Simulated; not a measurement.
Two G0W0 runs on MoSeS (2H monolayer).

The cell holds 3 atoms: 1 Mo, 1 S and 1 Se. Cell: a = 3.217 Å, b = 3.217 Å, c = 29.700 Å, α = 90.0°, β = 90.0°, γ = 120.0°. Vacuum lies along c.

```
Mo S Se
1.0
     3.21690    0.00000    0.00000
    -1.60845    2.78592    0.00000
     0.00000    0.00000   29.70000
Mo S Se
1 1 1
Direct
  0.33333 0.66667 0.50296
  0.66667 0.33333 0.55460
  0.66667 0.33333 0.44540
```

The structure was relaxed with PBE-D3(BJ). The runs that relaxed it are not among those shown.

The first (start PBE, 9×9×1 mesh, 353 empty bands, screening to 70 eV, PAW set soft_1 files; 1 × NVIDIA H100 80GB HBM3 (shared by 6 runs) with 2 threads of AMD EPYC 7R13 (Zen 3), shared host) gave, on its mesh: starting gap 1.67 eV, G0W0 gap 2.37 eV, mean of 1 + 4πα/V (set by the cell height) 3.14, 52 s.

Q: The second changes empty bands from 353 to 141 and screening cutoff (eV) from 70.0 to 38. What does it give?

It gave: starting gap 1.67 eV, G0W0 gap 2.34 eV, mean of 1 + 4πα/V (set by the cell height) 3.15, 29 s. The G0W0 gap moves by −0.03 eV, +0.00 eV from the start and −0.03 eV from the correction.

Limits: not at the basis limit; coarse mesh for a sheet; no spin-orbit coupling.

[Paths, hosts, dates, memory and timing lines, banners, echoed tables and standing remarks are left out of the program output.]

[Logs are printed without paths, hosts, clocks, repeated set-up lines and the standing remarks that a program may print on its own settings, such as how far it seeks lower states.]

[Runs of the session that timed out or met a known fault of the program may be left out.]

[Cells called generated may have been cut or substituted from an entry of the Crystallography Open Database or the Materials Project.]

[Hosts, paths, dates, database ids (printed as entryN), source tags and the programs' standing remarks are cut or masked in the printed files.]
